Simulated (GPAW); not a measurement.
# 1 ML Cr on Cu(111), hcp site, 2 substrate layers: parallel, opposed and spinless runs

Aim: find out whether 1 ML Cr on Cu(111), hcp site, 2 substrate layers carries moments, and which collinear order costs least.

Main program and level: GPAW 26.7.0; PBE; plane waves with GPAW's PAW setups, scalar-relativistic.

Most raw output is cut from this account.

## (1) Set-up

The cell holds 3 atoms: 2 Cu and 1 Cr. Cell: a = 2.556 Å, b = 2.556 Å, c = 18.177 Å, α = 90.0°, β = 90.0°, γ = 120.0°. pseudomorphic film on the substrate's lattice, hard-sphere layer spacings, unrelaxed, 14 A of vacuum. Vacuum lies along c.

## (2) Run 1 (ferro +)

Parallel moments need no larger cell; this start tests for a ferromagnetic state only.

order1.py

```python
import json
import numpy as np
from ase import Atoms
from ase.parallel import paropen, parprint
from gpaw import GPAW

atoms = Atoms(['Cu', 'Cu', 'Cr'],
    cell=[[2.556191, 0.0, 0.0],
         [-1.278096, 2.213726, 0.0],
         [0.0, 0.0, 18.176575]],
    scaled_positions=[[0.0, 0.0, 0.385111],
         [0.666667, 0.333333, 0.499936],
         [0.0, 0.0, 0.614889]],
    pbc=True,
    magmoms=[0.0, 0.0, 2.5])
atoms.calc = GPAW(mode={'name': 'pw', 'ecut': 550},
    xc='PBE',
    kpts={'size': (12, 12, 1), 'gamma': True},
    occupations={'name': 'fermi-dirac', 'width': 0.1},
    convergence={'density': 1e-05, 'energy': 1e-05},
    maxiter=200,
    symmetry={'tolerance': 1e-4},
    txt='order1.txt')
e = atoms.get_potential_energy(force_consistent=True)
res = {'free_energy': e, 'energy_sigma0': atoms.get_potential_energy(), 'fermi_energy': atoms.calc.get_fermi_level()}
res['moments'] = atoms.get_magnetic_moments().tolist()
res['total'] = atoms.get_magnetic_moment()
parprint('site moments (muB):', np.round(res['moments'], 3))
parprint(f"total moment: {res['total']:.3f} muB")
parprint(f'free energy: {e:.6f} eV')
atoms.calc.write('order1.gpw')
with paropen('results.json', 'w') as f:
    json.dump(res, f)
```

On the command line:

```bash
$ OMP_NUM_THREADS=1 mpirun -n 2 gpaw python order1.py > order1.log
```

The job ended after 2.3 min (2 MPI ranks of Arm Neoverse N1, shared host; peak memory 0.46 GiB; 4.6 min of CPU time).

Spin moment in the augmentation sphere by atom:

| atom | spin moment in the augmentation sphere (μB) |
| --- | --- |
| Cu1 | 0.0000 |
| Cu2 | 0.0000 |
| Cr3 | -0.0002 |

Numbers from this step:

* final state: non-magnetic

After 42 cycles the seed has died away: no moment is left.

## (3) Start 2: antiferro q=(0,1/2,0) +-

An opposed order shows whether the pairs that it reverses prefer unlike signs.

The cell is doubled to 6 atoms to hold this order. Its mesh is chosen so that both cells sample the same points.

order2.py

```python
import json
import numpy as np
from ase import Atoms
from ase.parallel import paropen, parprint
from gpaw import GPAW

atoms = Atoms(['Cu', 'Cu', 'Cu', 'Cu', 'Cr', 'Cr'],
    cell=[[2.556191, 0.0, 0.0],
         [-2.556192, 4.427452, 0.0],
         [0.0, 0.0, 18.176575]],
    scaled_positions=[[0.0, 0.0, 0.385111],
         [0.0, 0.5, 0.385111],
         [0.666667, 0.1666665, 0.499936],
         [0.666667, 0.6666665, 0.499936],
         [0.0, 0.0, 0.614889],
         [0.0, 0.5, 0.614889]],
    pbc=True,
    magmoms=[0.0, 0.0, 0.0, 0.0, 2.5, -2.5])
atoms.calc = GPAW(mode={'name': 'pw', 'ecut': 550},
    xc='PBE',
    kpts={'size': (12, 6, 1), 'gamma': True},
    occupations={'name': 'fermi-dirac', 'width': 0.1},
    convergence={'density': 1e-05, 'energy': 1e-05},
    maxiter=200,
    symmetry={'tolerance': 1e-4},
    txt='order2.txt')
e = atoms.get_potential_energy(force_consistent=True)
res = {'free_energy': e, 'energy_sigma0': atoms.get_potential_energy(), 'fermi_energy': atoms.calc.get_fermi_level()}
res['moments'] = atoms.get_magnetic_moments().tolist()
res['total'] = atoms.get_magnetic_moment()
parprint('site moments (muB):', np.round(res['moments'], 3))
parprint(f"total moment: {res['total']:.3f} muB")
parprint(f'free energy: {e:.6f} eV')
atoms.calc.write('order2.gpw')
with paropen('results.json', 'w') as f:
    json.dump(res, f)
```

On the command line:

```bash
$ OMP_NUM_THREADS=1 mpirun -n 2 gpaw python order2.py > order2.log
```

It took 13 min on 2 MPI ranks; peak memory 0.87 GiB.

Spin moment in the augmentation sphere by atom:

| atom | spin moment in the augmentation sphere (μB) |
| --- | --- |
| Cu1 | 0.00 |
| Cu2 | 0.00 |
| Cu3 | 0.02 |
| Cu4 | -0.02 |
| Cr5 | 2.43 |
| Cr6 | -2.43 |

This step gave:

| Quantity | Value |
| --- | --- |
| magnetization | 0 μB |
| final state | antiferromagnetic |

It lies 203 meV a seeded atom under the first start, and its largest moment is 2.43 μB against 1.7e-4 μB.

## (4) Order 3, typed as no spin polarisation

A run without seeds gives the energy of the state without moments.

nospin.py

```python
import json
import numpy as np
from ase import Atoms
from ase.parallel import paropen, parprint
from gpaw import GPAW

atoms = Atoms(['Cu', 'Cu', 'Cr'],
    cell=[[2.556191, 0.0, 0.0],
         [-1.278096, 2.213726, 0.0],
         [0.0, 0.0, 18.176575]],
    scaled_positions=[[0.0, 0.0, 0.385111],
         [0.666667, 0.333333, 0.499936],
         [0.0, 0.0, 0.614889]],
    pbc=True)
atoms.calc = GPAW(mode={'name': 'pw', 'ecut': 550},
    xc='PBE',
    kpts={'size': (12, 12, 1), 'gamma': True},
    occupations={'name': 'fermi-dirac', 'width': 0.1},
    convergence={'density': 1e-05, 'energy': 1e-05},
    maxiter=200,
    symmetry={'tolerance': 1e-4},
    txt='nospin.txt')
e = atoms.get_potential_energy(force_consistent=True)
res = {'free_energy': e, 'energy_sigma0': atoms.get_potential_energy(), 'fermi_energy': atoms.calc.get_fermi_level()}
parprint(f'free energy: {e:.6f} eV')
atoms.calc.write('nospin.gpw')
with paropen('results.json', 'w') as f:
    json.dump(res, f)
```

On the command line:

```bash
$ OMP_NUM_THREADS=1 mpirun -n 2 gpaw python nospin.py > nospin.log
```

It took 28 s on 2 MPI ranks; peak memory 0.4 GiB.

Read from the output:

```
final state : non-magnetic (no spin polarisation)
```

It ends in the same state without moments as the first start; the 2.0e-6 meV between them is numerical noise.

## (5) The states side by side

These are free energies at a smearing of 0.1 eV, so its entropy term is in the differences. They are divided by the number of seeded atoms, so that cells of unlike size compare. Wavevectors q in the names are fractions of the reciprocal vectors of the first run's cell.

Orders:

| start | final state | typed order kept | energy over the lowest (meV a seeded atom) | largest site moment (μB) | net moment (μB a primitive cell) | mesh matched | CPU time (s) |
| --- | --- | --- | --- | --- | --- | --- | --- |
| ferro + | non-magnetic | no | 202.6 | 1.71e-4 | 2.47e-4 | yes | 278 |
| antiferro q=(0,1/2,0) +- | antiferromagnetic | yes | 0 | 2.435 | 1.12e-4 | yes | 1510 |
| no spin polarisation | non-magnetic | - | 202.6 | 0 | 0 | yes | 56.05 |

## (6) Results

| Quantity | Value |
| --- | --- |
| lowest state found | antiferromagnetic (typed antiferro q=(0,1/2,0) +-) |
| largest site moment | 2.43 μB |
| next state | non-magnetic, 203 meV a seeded atom higher |
| energy gained by spin polarisation | 203 meV a seeded atom |

What this shows: The lowest state found is antiferromagnetic, reached from the start antiferro q=(0,1/2,0) +-, with moments up to 2.43 μB. 1 start left the typed pattern (a sign turned or a seeded moment died), so such an energy belongs to the state reached, not the one typed. This is the lowest of 3 finished starts, no proof of the ground state.

[Logs and program files are shortened in this print: banners, set-up blocks, solver, clock and traceback lines can be left out without a mark of their own.]

[Logs are printed without paths, hosts, clocks, repeated set-up lines and the standing remarks that a program may print on its own settings, such as how far it seeks lower states.]

[Hosts, paths, dates, database ids (printed as entryN), source tags and the programs' standing remarks are cut or masked in the printed files.]

[Where a cell is said to come from a database of computed structures, the database is the Materials Project.]
